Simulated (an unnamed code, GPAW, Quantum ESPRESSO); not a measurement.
**The valence band of PH12C6N3 as photoemission sees it**

What would valence photoemission of PH12C6N3 look like, and what sets its shape?

Program: unnamed code, Quantum ESPRESSO 7.5 and GPAW 26.7.0. Level of theory: DFT, LDA, plane-wave PAW, default files, scalar-relativistic, in the first sound run; inputs show where later runs differ. Results are calculated unless marked as measured.

### 1. The starting structure

The structure is trigonal, space group R3m (No. 160). Conventional cell: a = 9.618 Å, b = 9.618 Å, c = 7.005 Å, α = 90.00°, β = 90.00°, γ = 120.00°. P has 3 C at 1.86 Å nearest. N has 3 C at 1.46 Å nearest. Nearest to C lie 2 H at 1.08 Å and 2 N at 1.46 Å. Nearest to C lie 2 H at 1.08 Å and 1 N at 1.46 Å and 1 P at 1.86 Å. Nearest to H lie 1 C at 1.08 Å. Nearest to H lie 1 C at 1.08 Å. Farther neighbours and most contacts between anions are not listed.

### 2. The base run

The base run gives the projected DOS, from which the spectra are built. The DOS is taken on a denser mesh than the density.

input.yaml reads:

```yaml
crystal:
  lattice:
    - [4.8090814328, 2.7765244598, 2.3349997208]
    - [-4.8090814328, 2.7765244598, 2.3349997208]
    - [0.0, -5.5530489196, 2.3349997208]
  atoms:
    - { symbol: P, position: [0.0, 0.0, 0.0] }
    - { symbol: "N", position: [0.2577, 0.5136, 0.2577] }
    - { symbol: "N", position: [0.5136, 0.2577, 0.2577] }
    - { symbol: "N", position: [0.2577, 0.2577, 0.5136] }
    - { symbol: C, position: [0.48805, 0.48805, 0.2413] }
    - { symbol: C, position: [0.48805, 0.2413, 0.48805] }
    - { symbol: C, position: [0.2413, 0.48805, 0.48805] }
    - { symbol: C, position: [0.0402, 0.3272, 0.0402] }
    - { symbol: C, position: [0.3272, 0.0402, 0.0402] }
    - { symbol: C, position: [0.0402, 0.0402, 0.3272] }
    - { symbol: H, position: [0.638, 0.638, 0.402] }
    - { symbol: H, position: [0.638, 0.402, 0.638] }
    - { symbol: H, position: [0.402, 0.638, 0.638] }
    - { symbol: H, position: [0.5073, 0.5073, 0.0738] }
    - { symbol: H, position: [0.5073, 0.0738, 0.5073] }
    - { symbol: H, position: [0.0738, 0.5073, 0.5073] }
    - { symbol: H, position: [0.3544, 0.0586, 0.8754] }
    - { symbol: H, position: [0.8754, 0.3544, 0.0586] }
    - { symbol: H, position: [0.0586, 0.8754, 0.3544] }
    - { symbol: H, position: [0.0586, 0.3544, 0.8754] }
    - { symbol: H, position: [0.3544, 0.8754, 0.0586] }
    - { symbol: H, position: [0.8754, 0.0586, 0.3544] }
kpoints:
  mp_grid: { grid: [4, 4, 4] }
  band_path:
    path:
      - [[0.0, 0.0, 0.0], [0.5, 0.0, 0.0], [0.5, -0.5, 0.5], [0.284541, -0.715459, 0.284541]]
      - [[0.284541, 0.284541, 0.284541], [0.0, 0.0, 0.0], [0.5, -0.5, 0.0]]
    npoints: 12
scf:
  occupations: { method: fermi_dirac, width: 0.02 }
  n_extra_bands: 40
hamiltonian:
  xc: lda
  pseudopotentials: { kind: paw }
output:
  forces: true
  stress: true
  dos:
    projected:
      site_lists:
        P1: [0]
        N2: [1, 2, 3]
        C5: [4, 5, 6]
        C8: [7, 8, 9]
        H11: [10, 11, 12]
        H14: [13, 14, 15]
        H17: [16, 17, 18, 19, 20, 21]
    de: 0.05
    e_range: [-30, 12]
    nscf_kmesh: { grid: [8, 8, 8] }
  fatbands: true
  write_density: true
  write_potential: true
  elf: true
  volumetric_format: npy
```

Command:

```
> dft run input.yaml --threads 2 --pin off --max-ram 6144MiB --backend cpu --events-out ev --progress --plain --runs-dir out
```

Numbers of over 12 decimals in the logs are rounded to 6 here.

Output:

```text
scf.n_extra_bands = 40 over 28 filled bands (N_el = 56.0): the run solves 68 bands
Engine: dft, aarch64-unknown-linux-gnu
Pseudopotentials: kind: paw
Pseudopotential: P, paw, valence charge 5, recommended cutoff 420 eV (normal), P.paw
Pseudopotential: N, paw, valence charge 5, recommended cutoff 420 eV (normal), N.paw
Pseudopotential: C, paw, valence charge 4, recommended cutoff 420 eV (normal), C.paw
Pseudopotential: H, paw, valence charge 1, recommended cutoff 420 eV (normal), H.paw
Functional definition: SPW92
  exchange = slater_x
  correlation = pw_c
Crystal: 22 atoms, lattice volume = 187.069 Å³
Basis set: ecut = 420 eV, 3619 PW (Γ)
Bands: 68, of which v1, the nominal top of the filled ones, is band 28 counted from 1 (27 counted from 0)
Symmetry: 6 space group operations
Space group: R3m (ITA 160), of the structure as read, at distance tolerance 5.7e-5 Å
k-points: 13 of 64 (time reversal used)
Non-local potential: P, projectors of the file, l = 0: 2, l = 1: 2, l = 2: 2
Non-local potential: N, projectors of the file, l = 0: 2, l = 1: 2, l = 2: 1
Non-local potential: C, projectors of the file, l = 0: 2, l = 1: 2, l = 2: 1
Non-local potential: H, projectors of the file, l = 0: 2, l = 1: 1
PAW form: soft (Blöchl's): semilocal exchange-correlation on the pseudo side does not see the compensation charge
PAW frozen core: P, regenerated for the run's functional, and the local potential with it (the file was generated under x = pbe(κ = 0.804, μ = 0.219515), c = pbe(β = 0.066725))
PAW frozen core: N, regenerated for the run's functional, and the local potential with it (the file was generated under x = pbe(κ = 0.804, μ = 0.219515), c = pbe(β = 0.066725))
PAW frozen core: C, regenerated for the run's functional, and the local potential with it (the file was generated under x = pbe(κ = 0.804, μ = 0.219515), c = pbe(β = 0.066725))
PAW one-centre angular grid: P, 110 points (default); XC on 64 Gauss nodes
PAW one-centre angular grid: N, 110 points (default); XC on 64 Gauss nodes
PAW one-centre angular grid: C, 110 points (default); XC on 64 Gauss nodes
PAW one-centre angular grid: H, 110 points (default); XC on 64 Gauss nodes
Initial density: superposition of atomic densities (neutral atoms: chi_scale 0, normalization atom), corrected by the library's trained network
Initial wavefunctions: pseudopotential atomic-orbital guess
Functional: x = slater, c = lda
SCF iter   1: F=—  HF=-3493.637653 eV  |F-HF|=—  |Δ(HF+E_count)|=         —  Δρ=1.16e-2  dr2=2.14e-1  ethr=1.77e-3  ⟨swp⟩=7.0  Hψ=5122  notcnv=0  defer=126
preconditioner: auto → Resta (q_TF=auto, 2.231 Å⁻¹)  ε∞=2.2  [insulator: Δε(μ)=3.737 eV  Ē_g=18.325 eV  σ=0.020 eV  W_gap=1.00  n_scr=36 (ndim 8)  ℏωp=20.3 eV  f_vac=0.078  D(μ)=0.00/eV (n_scr^D=0)  ε∞_Penn≈2.2]
SCF iter   2: F=—  HF=-3493.571207 eV  |F-HF|=—  |Δ(HF+E_count)|=   6.64e-2  Δρ=4.98e-3  dr2=3.12e-2  ethr=3.82e-4  ⟨swp⟩=2.5  Hψ=1206  notcnv=0  defer=428
SCF iter   3: F=—  HF=-3493.562441 eV  |F-HF|=—  |Δ(HF+E_count)|=   8.77e-3  Δρ=1.53e-3  dr2=3.93e-3  ethr=5.57e-5  ⟨swp⟩=3.8  Hψ=979  notcnv=0  defer=428
SCF iter   4: F=—  HF=-3493.561603 eV  |F-HF|=—  |Δ(HF+E_count)|=   8.39e-4  Δρ=4.33e-4  dr2=3.18e-4  ethr=7.02e-6  ⟨swp⟩=2.0  Hψ=865  notcnv=0  defer=428
SCF iter   5: F=—  HF=-3493.561617 eV  |F-HF|=—  |Δ(HF+E_count)|=   1.46e-5  Δρ=1.19e-4  dr2=2.23e-5  ethr=5.67e-7  ⟨swp⟩=2.3  Hψ=801  notcnv=0  defer=428
SCF iter   6: F=—  HF=-3493.561718 eV  |F-HF|=—  |Δ(HF+E_count)|=   1.00e-4  Δρ=3.26e-5  dr2=2.42e-6  ethr=3.98e-8  ⟨swp⟩=2.3  Hψ=828  notcnv=0  defer=428
SCF iter   7: F=-3493.561718 eV  HF=-3493.561717 eV  |F-HF|=3.00e-8  |Δ(HF+E_count)|=   2.19e-7  Δρ=7.02e-6  dr2=6.83e-8  ethr=1.79e-10  ⟨swp⟩=19.5  Hψ=8506  notcnv=0
SCF 1 converged in 7 iterations: F = -3493.561718 eV  dr2 = 6.83e-8
  greatest PAW one-centre occupation: 0.787 electrons in one spin orbital (limit 2), on the P atom at site 0 (counted from 0), in its partial waves of l = 0
NSCF: frozen V_eff on 62 k-points
NSCF: frozen V_eff on 65 k-points
SCF converged after 7 iterations
Free energy (F): -3493.561718 eV
Harris-Foulkes:  -3493.561717 eV  (|F-HF|=3.00e-8)
Internal energy: -3493.561718 eV  (E = F + TS)
E sigma→0 (E₀):  -3493.561718 eV
Fermi energy:    3.912409 eV
--- Per-component energies (eV) ---
  E_band       = -321.354196
  E_kinetic    = 1187.331631
  E_local      = -3451.426003  (includes V_loc(G=0)·N_el)
  E_nonlocal   = 365.553097
  E_hartree    = 1241.747567
  E_xc         = -631.106444
  E_vxc        = -782.426512  (∫ρ·V_xc dr)
  E_paw        = -1453.094752  (= ΣΔE_a)
  E_vpaw       = -123.864045  (= ΣTr[D̂ρ^β])
  E_aug_tail   = -0.016062  (compensation charges beyond the density's cutoff)
  E_ewald      = -753.285230
  E_core_change = 0.734479  (= ΣΔE_core)
  E_smearing   = -0.000000  (= −TS)
  E_closure    = -0.000000  (closes the sum)
  Σ components = -3493.561718   (vs F -3493.561718, Δ=0.00e0)
--- Forces (eV/Å), atoms counted from 1 ---
  atom   1  P     -0.00000000     0.00000000    -0.35816405
  atom   2  N      0.31721987    -0.18314698    -0.35119298
  atom   3  N     -0.31721987    -0.18314698    -0.35119298
  atom   4  N      0.00000000     0.36629396    -0.35119298
  atom   5  C     -0.00000000    -1.35439080    -0.36465731
  atom   6  C     -1.17293684     0.67719540    -0.36465731
  atom   7  C      1.17293684     0.67719540    -0.36465731
  atom   8  C      0.69444529    -0.40093817     0.78528275
  atom   9  C     -0.69444529    -0.40093817     0.78528275
  atom  10  C      0.00000000     0.80187635     0.78528275
  atom  11  H      0.00000000     0.07514643     1.05388623
  atom  12  H      0.06507871    -0.03757321     1.05388623
  atom  13  H     -0.06507871    -0.03757321     1.05388623
  atom  14  H      0.00000000     0.76535175    -0.41157194
  atom  15  H      0.66281405    -0.38267587    -0.41157194
  atom  16  H     -0.66281405    -0.38267587    -0.41157194
  atom  17  H      0.04816816     0.85398333    -0.29616959
  atom  18  H     -0.76365534    -0.38527681    -0.29616959
  atom  19  H      0.71548718    -0.46870652    -0.29616959
  atom  20  H     -0.04816816     0.85398333    -0.29616959
  atom  21  H      0.76365534    -0.38527681    -0.29616959
  atom  22  H     -0.71548718    -0.46870652    -0.29616959
  max |Σ_I F_I| component: 5.86e-5 eV/Å
--- Stress (GPa, compression-positive) ---
        0.797626       0.000000       0.000000
       -0.000000       0.797626       0.000000
        0.000000       0.000000       2.782468
  P = ⅓ Tr σ = 1.4592 GPa (14.592 kbar)
--- Band table (eV; the first three rows and the last of 13) ---
  k-point 0: bands = [... 24 lower, -1.3792, 1.1801, 1.5060, 1.5060, 6.0271, 7.0808, 7.0808, 7.9882, ... 36 higher]
  k-point 1: bands = [... 24 lower, -1.5587, 1.4352, 1.5037, 1.6941, 6.0921, 6.7512, 6.7622, 7.6311, ... 36 higher]
  k-point 2: bands = [... 24 lower, -1.6607, 1.5011, 1.6099, 1.9332, 5.7060, 6.4901, 7.3293, 7.5254, ... 36 higher]
  k-point 12: bands = [... 24 lower, -1.7369, 1.7512, 2.0985, 2.0985, 5.8736, 5.8736, 7.3360, 7.4993, ... 36 higher]
```

Elapsed: 85 s, on 2 threads of Arm Neoverse V2, shared host; peak memory 0.74 GiB; 2.8 min of CPU time.

In the SCF lines HF is the Harris–Foulkes energy and dr2 the Hartree energy of the density residual, in eV; the loop may stop once dr2 is under the threshold and the program's other checks hold. Hψ counts applications of the Hamiltonian.

Numbers from this step:

| Property | Result |
| --- | --- |
| free energy | -3493.5617 eV |
| Fermi energy | 3.912 eV |
| symmetry operations | 6 |
| pressure | 1.459 GPa |
| gap on the k-mesh | 3.608 eV |
| zero of energy | valence-band maximum |
| share of occupied states in no projected shell | 0.0091 of the occupied states in the window |
| gap on the path | 3.607 eV |
| least direct gap on the path | 3.773 eV |
| valence top on path | 0 eV |

Electronic bands along the path, in eV, zero at the valence-band maximum; v1 is the highest filled band, c1 the lowest empty one:

| point | v4 | v3 | v2 | v1 | c1 | c2 | c3 | c4 |
| --- | --- | --- | --- | --- | --- | --- | --- | --- |
| Γ | -3.48 | -0.92 | -0.59 | -0.59 | 3.93 | 4.98 | 4.98 | 5.89 |
| halfway | -3.66 | -0.66 | -0.59 | -0.40 | 3.99 | 4.65 | 4.66 | 5.53 |
| L | -3.76 | -0.60 | -0.49 | -0.17 | 3.61 | 4.39 | 5.23 | 5.43 |
| halfway | -3.67 | -0.41 | -0.27 | -0.10 | 3.84 | 4.08 | 4.97 | 5.17 |
| T | -3.83 | -0.35 | 0.00 | 0.00 | 3.77 | 3.77 | 5.24 | 5.40 |
| halfway | -3.53 | -0.72 | -0.07 | -0.07 | 3.98 | 3.98 | 4.67 | 5.49 |
| P0 | -3.61 | -0.72 | -0.24 | -0.24 | 4.10 | 4.10 | 4.63 | 5.45 |
| jump to P2 | -3.61 | -0.72 | -0.24 | -0.24 | 4.10 | 4.10 | 4.63 | 5.45 |
| halfway | -3.81 | -0.49 | -0.49 | -0.45 | 4.18 | 4.18 | 4.48 | 5.76 |
| Γ | -3.48 | -0.92 | -0.59 | -0.59 | 3.93 | 4.98 | 4.98 | 5.89 |
| halfway | -3.44 | -0.87 | -0.51 | -0.31 | 4.15 | 4.62 | 4.86 | 5.23 |
| F | -3.46 | -0.84 | -0.44 | -0.01 | 4.20 | 4.22 | 4.67 | 5.02 |

Of the projections kept (P s, P p, N s, N p, C s, C p, H s, not projected), the largest for each band there; the rest of the weight can lie on other orbitals:

| point | v4 | v3 | v2 | v1 | c1 | c2 | c3 | c4 |
| --- | --- | --- | --- | --- | --- | --- | --- | --- |
| Γ | N p 0.31 | P p 0.49 | N p 0.71 | N p 0.71 | H s 0.46 | not projected 0.35 | not projected 0.35 | not projected 0.36 |
| L | C p 0.56 | N p 0.72 | N p 0.45 | N p 0.56 | not projected 0.22 | not projected 0.30 | H s 0.41 | not projected 0.24 |
| T | C p 0.58 | P p 0.48 | N p 0.69 | N p 0.69 | P p 0.30 | P p 0.30 | not projected 0.30 | not projected 0.40 |
| P0 | N p 0.30 | P p 0.50 | N p 0.71 | N p 0.71 | not projected 0.23 | not projected 0.23 | H s 0.31 | not projected 0.24 |
| P2 | N p 0.30 | P p 0.50 | N p 0.71 | N p 0.71 | not projected 0.23 | not projected 0.23 | H s 0.31 | not projected 0.24 |
| Γ | N p 0.31 | P p 0.49 | N p 0.71 | N p 0.71 | H s 0.46 | not projected 0.35 | not projected 0.35 | not projected 0.36 |

The DOS has structure finer than the step of the table below, so its rows give means over 1 eV, whole bins alone (the curve runs from -21.7 to 13.8 eV). Peaks (eV: height): total -17.7: 40, -12.8: 28.5, -7.5: 20.8, -3.8: 28.8; C 2p -17.7: 8.51, -7.3: 11.3, -4.3: 11.5, -3.8: 15.6; N 2p -12.8: 7.26, -7.5: 4.66, -0.5: 6.01, -0.2: 5.38; H 1s -12.8: 6.05, -7.3: 4.98, -4.3: 6.33, -3.8: 4.30; C 2s -20.2: 6.19, -17.7: 9.37, -14.4: 6.24, -12.8: 13.5.

Table of DOS by E, zero at the valence-band maximum; means over each step; 7 of 8 lines; values in states/eV/cell:

| E (eV) | total | C 2p | N 2p | H 1s | C 2s | P 3p | N 2s |
| --- | --- | --- | --- | --- | --- | --- | --- |
| -21 | 0 | 0 | 0 | 0 | 0 | 0 | 0 |
| -20 | 2.00 | 0.305 | 0.112 | 0.174 | 0.619 | 0.0195 | 0.743 |
| -19 | 0 | 0 | 0 | 0 | 0 | 0 | 0 |
| -18 | 4.00 | 0.851 | 0.158 | 0.247 | 0.937 | 0.0344 | 1.75 |
| -17 | 0 | 0 | 0 | 0 | 0 | 0 | 0 |
| -16 | 0 | 0 | 0 | 0 | 0 | 0 | 0 |
| -15 | 0.00542 | 4.3e-4 | 8.9e-4 | 9.0e-4 | 0.00218 | 1.2e-4 | 1.8e-5 |
| -14 | 1.99 | 0.160 | 0.326 | 0.329 | 0.803 | 0.0458 | 0.00652 |
| -13 | 4.00 | 0.105 | 1.01 | 0.851 | 1.90 | 0.0718 | 0.0219 |
| -12 | 0 | 0 | 0 | 0 | 0 | 0 | 0 |
| -11 | 4.00 | 1.05 | 0.677 | 0.692 | 0.901 | 0.182 | 0.436 |
| -10 | 2.00 | 0.781 | 0.289 | 0.190 | 0.117 | 0.00137 | 0.144 |
| -9 | 2.00 | 0.854 | 0.252 | 0.557 | 0.208 | 0.00661 | 0.00498 |
| -8 | 2.87 | 1.47 | 0.830 | 0.452 | 0.0674 | 0.00302 | 0.00574 |
| -7 | 5.30 | 2.85 | 0.887 | 1.16 | 0.246 | 0.0302 | 0.0153 |
| -6 | 3.83 | 2.01 | 0.839 | 0.563 | 0.0324 | 0.349 | 5.2e-4 |
| -5 | 5.56 | 2.70 | 1.19 | 1.36 | 0.114 | 0.0404 | 0.0655 |
| -4 | 12.1 | 5.97 | 1.80 | 2.69 | 0.0915 | 0.871 | 0.316 |
| -3 | 0.361 | 0.0516 | 0.105 | 0.0280 | 0.00680 | 0.0614 | 0.0562 |
| -2 | 0 | 0 | 0 | 0 | 0 | 0 | 0 |
| -1 | 2.13 | 0.127 | 0.931 | 0.121 | 0.0155 | 0.755 | 0.0560 |
| 0 | 3.87 | 0.275 | 2.46 | 0.226 | 0.0176 | 0.644 | 0.129 |
| 1 | 0 | 0 | 0 | 0 | 0 | 0 | 0 |
| 2 | 0 | 0 | 0 | 0 | 0 | 0 | 0 |
| 3 | 0 | 0 | 0 | 0 | 0 | 0 | 0 |
| 4 | 3.68 | 0.471 | 0.145 | 0.638 | 0.631 | 0.833 | 0.0785 |
| 5 | 4.65 | 1.06 | 0.101 | 1.20 | 0.338 | 0.371 | 0.208 |
| 6 | 5.53 | 1.24 | 0.180 | 1.21 | 0.297 | 0.324 | 0.269 |
| 7 | 4.76 | 1.04 | 0.189 | 0.916 | 0.234 | 0.274 | 0.176 |
| 8 | 6.21 | 1.31 | 0.294 | 1.40 | 0.290 | 0.201 | 0.171 |
| 9 | 7.27 | 1.74 | 0.770 | 1.42 | 0.384 | 0.129 | 0.162 |
| 10 | 8.40 | 2.02 | 0.959 | 1.50 | 0.556 | 0.134 | 0.303 |
| 11 | 7.82 | 1.62 | 0.898 | 1.17 | 0.593 | 0.165 | 0.215 |
| 12 | 6.10 | 0.963 | 0.543 | 0.784 | 0.455 | 0.0944 | 0.160 |
| 13 | 5.63 | 0.692 | 0.457 | 0.404 | 0.255 | 0.0640 | 0.0665 |

Sums over each group's atoms; a table of it gives point samples, which can step over narrow peaks. DOS of the group against E, zero at the valence-band maximum; 7 of 11 lines; values in states/eV:

| E (eV) | N2: N 2p | C8: C 2p | C5: C 2p | H17: H 1s | P1: P 3p | H14: H 1s | H11: H 1s |
| --- | --- | --- | --- | --- | --- | --- | --- |
| -8 | 0 | 0 | 0 | 0 | 0 | 0 | 0 |
| -6 | 0.00735 | 0.0154 | 0.00443 | 0.00429 | 0.00333 | 0.00131 | 2.2e-4 |
| -4 | 1.30 | 2.83 | 2.08 | 0.690 | 0.749 | 0.565 | 0.757 |
| -2 | 0 | 0 | 0 | 0 | 0 | 0 | 0 |
| 0 | 2.36 | 0.230 | 0.0341 | 0.125 | 0.397 | 0.0371 | 0.00780 |
| 2 | 0 | 0 | 0 | 0 | 0 | 0 | 0 |
| 4 | 0.267 | 0.477 | 0.256 | 0.466 | 1.49 | 0.365 | 0.297 |
| 6 | 0.161 | 0.494 | 0.472 | 0.431 | 0.132 | 0.186 | 0.239 |
| 8 | 0.267 | 0.827 | 0.481 | 0.779 | 0.254 | 0.174 | 0.306 |
| 10 | 0.853 | 0.470 | 1.30 | 0.628 | 0.121 | 0.437 | 0.289 |
| 12 | 0.689 | 0.547 | 0.606 | 0.506 | 0.0760 | 0.250 | 0.164 |

Simulated valence spectra by photon energy, shown to 13 eV, since a deeper line would dwarf them at some energies; the 100 % can be that line's tail at the edge; this run's widths, added to any smearing of the DOS itself: Gaussian 0.6 eV, Lorentzian 0.2 eV. Intensity against binding energy, zero at the valence-band maximum; values in % of the maximum within 13 eV:

| binding energy (eV) | 21.2 eV | 40.8 eV | 1486.7 eV | 2150 eV | 5950 eV |
| --- | --- | --- | --- | --- | --- |
| -1.0 | 1.26 | 1.66 | 1.51 | 1.45 | 1.05 |
| -0.5 | 4.73 | 6.39 | 5.12 | 4.80 | 3.24 |
| 0.0 | 29.4 | 40.0 | 32.1 | 29.9 | 20.1 |
| 0.5 | 43.7 | 59.3 | 63.7 | 61.2 | 44.5 |
| 1.0 | 13.7 | 18.3 | 28.6 | 28.1 | 21.7 |
| 1.5 | 2.78 | 3.56 | 4.78 | 4.73 | 3.70 |
| 2.0 | 1.95 | 2.32 | 2.54 | 2.55 | 2.08 |
| 2.5 | 2.65 | 3.02 | 3.49 | 3.59 | 3.10 |
| 3.0 | 7.65 | 8.97 | 15.3 | 16.3 | 15.0 |
| 3.5 | 43.2 | 49.3 | 76.0 | 80.0 | 72.5 |
| 4.0 | 93.2 | 96.1 | 70.9 | 71.0 | 58.5 |
| 4.5 | 89.4 | 89.4 | 34.4 | 32.3 | 23.9 |
| 5.0 | 53.3 | 55.5 | 24.3 | 23.3 | 17.9 |
| 5.5 | 20.1 | 21.2 | 9.17 | 8.60 | 6.20 |
| 6.0 | 29.3 | 31.4 | 12.8 | 11.0 | 6.01 |
| 6.5 | 40.6 | 43.5 | 17.6 | 15.2 | 8.17 |
| 7.0 | 39.5 | 41.6 | 19.5 | 18.7 | 14.3 |
| 7.5 | 82.0 | 87.4 | 35.8 | 33.8 | 25.3 |
| 8.0 | 24.6 | 27.0 | 10.6 | 9.89 | 7.24 |
| 8.5 | 8.60 | 9.46 | 8.49 | 8.88 | 8.08 |
| 9.0 | 19.0 | 20.4 | 23.3 | 24.9 | 23.8 |
| 9.5 | 7.94 | 10.1 | 15.1 | 16.6 | 16.7 |
| 10.0 | 1.54 | 14.0 | 45.7 | 52.8 | 58.2 |
| 10.5 | - | 23.3 | 74.5 | 84.7 | 90.0 |
| 11.0 | - | 39.1 | 90.6 | 92.6 | 73.8 |
| 11.5 | - | 21.4 | 48.5 | 49.1 | 37.9 |
| 12.0 | - | 5.61 | 13.2 | 13.4 | 10.5 |
| 12.5 | - | 24.7 | 60.4 | 60.4 | 45.2 |

Maxima picked by a test of local sharpness, so broad peaks and shoulders can be missing; peaks within 0.45 eV of a curve's cut are left out. Valence peaks, by row, the first 40 of 48 rows:

| photon energy (eV) | binding energy (eV) | height (% of the maximum within 13 eV) | main shell | its share (%) |
| --- | --- | --- | --- | --- |
| 21.2 | 9.026 | 19.08 | C 2p | 54.58 |
| 21.2 | 7.426 | 82.92 | C 2p | 58.26 |
| 21.2 | 6.326 | 45.6 | C 2p | 58.89 |
| 21.2 | 4.226 | 100 | C 2p | 60.35 |
| 21.2 | 0.3757 | 46.4 | N 2p | 81.87 |
| 40.8 | 20.23 | 17.72 | N 2s | 32.27 |
| 40.8 | 17.73 | 35.72 | N 2s | 37.23 |
| 40.8 | 14.38 | 18.26 | C 2s | 37.23 |
| 40.8 | 12.83 | 40.75 | N 2p | 48.23 |
| 40.8 | 11.13 | 41.94 | N 2p | 32.82 |
| 40.8 | 9.026 | 20.52 | C 2p | 52.55 |
| 40.8 | 7.476 | 88.32 | C 2p | 55.02 |
| 40.8 | 6.326 | 48.96 | C 2p | 55.46 |
| 40.8 | 4.176 | 100 | C 2p | 60.8 |
| 40.8 | 0.3757 | 63 | N 2p | 85.31 |
| 1487 | 20.23 | 98.56 | N 2s | 66.55 |
| 1487 | 17.73 | 200.3 | N 2s | 76.15 |
| 1487 | 14.38 | 78.49 | C 2s | 50.51 |
| 1487 | 12.83 | 100 | C 2s | 90.08 |
| 1487 | 11.13 | 95.76 | C 2s | 45.88 |
| 1487 | 10.38 | 79.15 | P 3s | 63.53 |
| 1487 | 9.076 | 23.63 | C 2s | 41.85 |
| 1487 | 7.426 | 37.03 | C 2s | 38.57 |
| 1487 | 6.326 | 19.51 | P 3p | 44.06 |
| 1487 | 3.726 | 90.2 | P 3s | 32.09 |
| 1487 | 0.4757 | 63.8 | P 3p | 41.03 |
| 2150 | 20.23 | 102 | N 2s | 67.23 |
| 2150 | 17.73 | 207.2 | N 2s | 76.98 |
| 2150 | 14.38 | 86.74 | P 3s | 49.55 |
| 2150 | 12.83 | 100 | C 2s | 91.27 |
| 2150 | 11.13 | 97.16 | C 2s | 45.81 |
| 2150 | 10.33 | 91.14 | P 3s | 69.59 |
| 2150 | 9.076 | 25.36 | P 3s | 47.64 |
| 2150 | 7.426 | 35.18 | C 2s | 41.13 |
| 2150 | 6.326 | 16.7 | P 3p | 45.94 |
| 2150 | 3.726 | 93.23 | P 3s | 38.48 |
| 2150 | 0.4757 | 61.25 | P 3p | 38.14 |
| 5950 | 20.23 | 81.69 | N 2s | 68.21 |
| 5950 | 17.73 | 165 | N 2s | 78.52 |
| 5950 | 14.38 | 86.07 | P 3s | 62.32 |

(Part 1 of 8 ends here.)

[Logs are printed without paths, hosts, clocks, repeated set-up lines and the standing remarks that a program may print on its own settings, such as how far it seeks lower states.]

[Hosts, paths, dates, database ids (printed as entryN), source tags and the programs' standing remarks are cut or masked in the printed files.]

[Maps of the electrostatic potential energy from the unnamed code leave out the sawtooth potential of an applied field or a dipole correction, so their vacuum need not be flat; work functions include it.]

[Peak lists hold at most the 14 tallest peaks of each spectrum; further lines can be left out.]
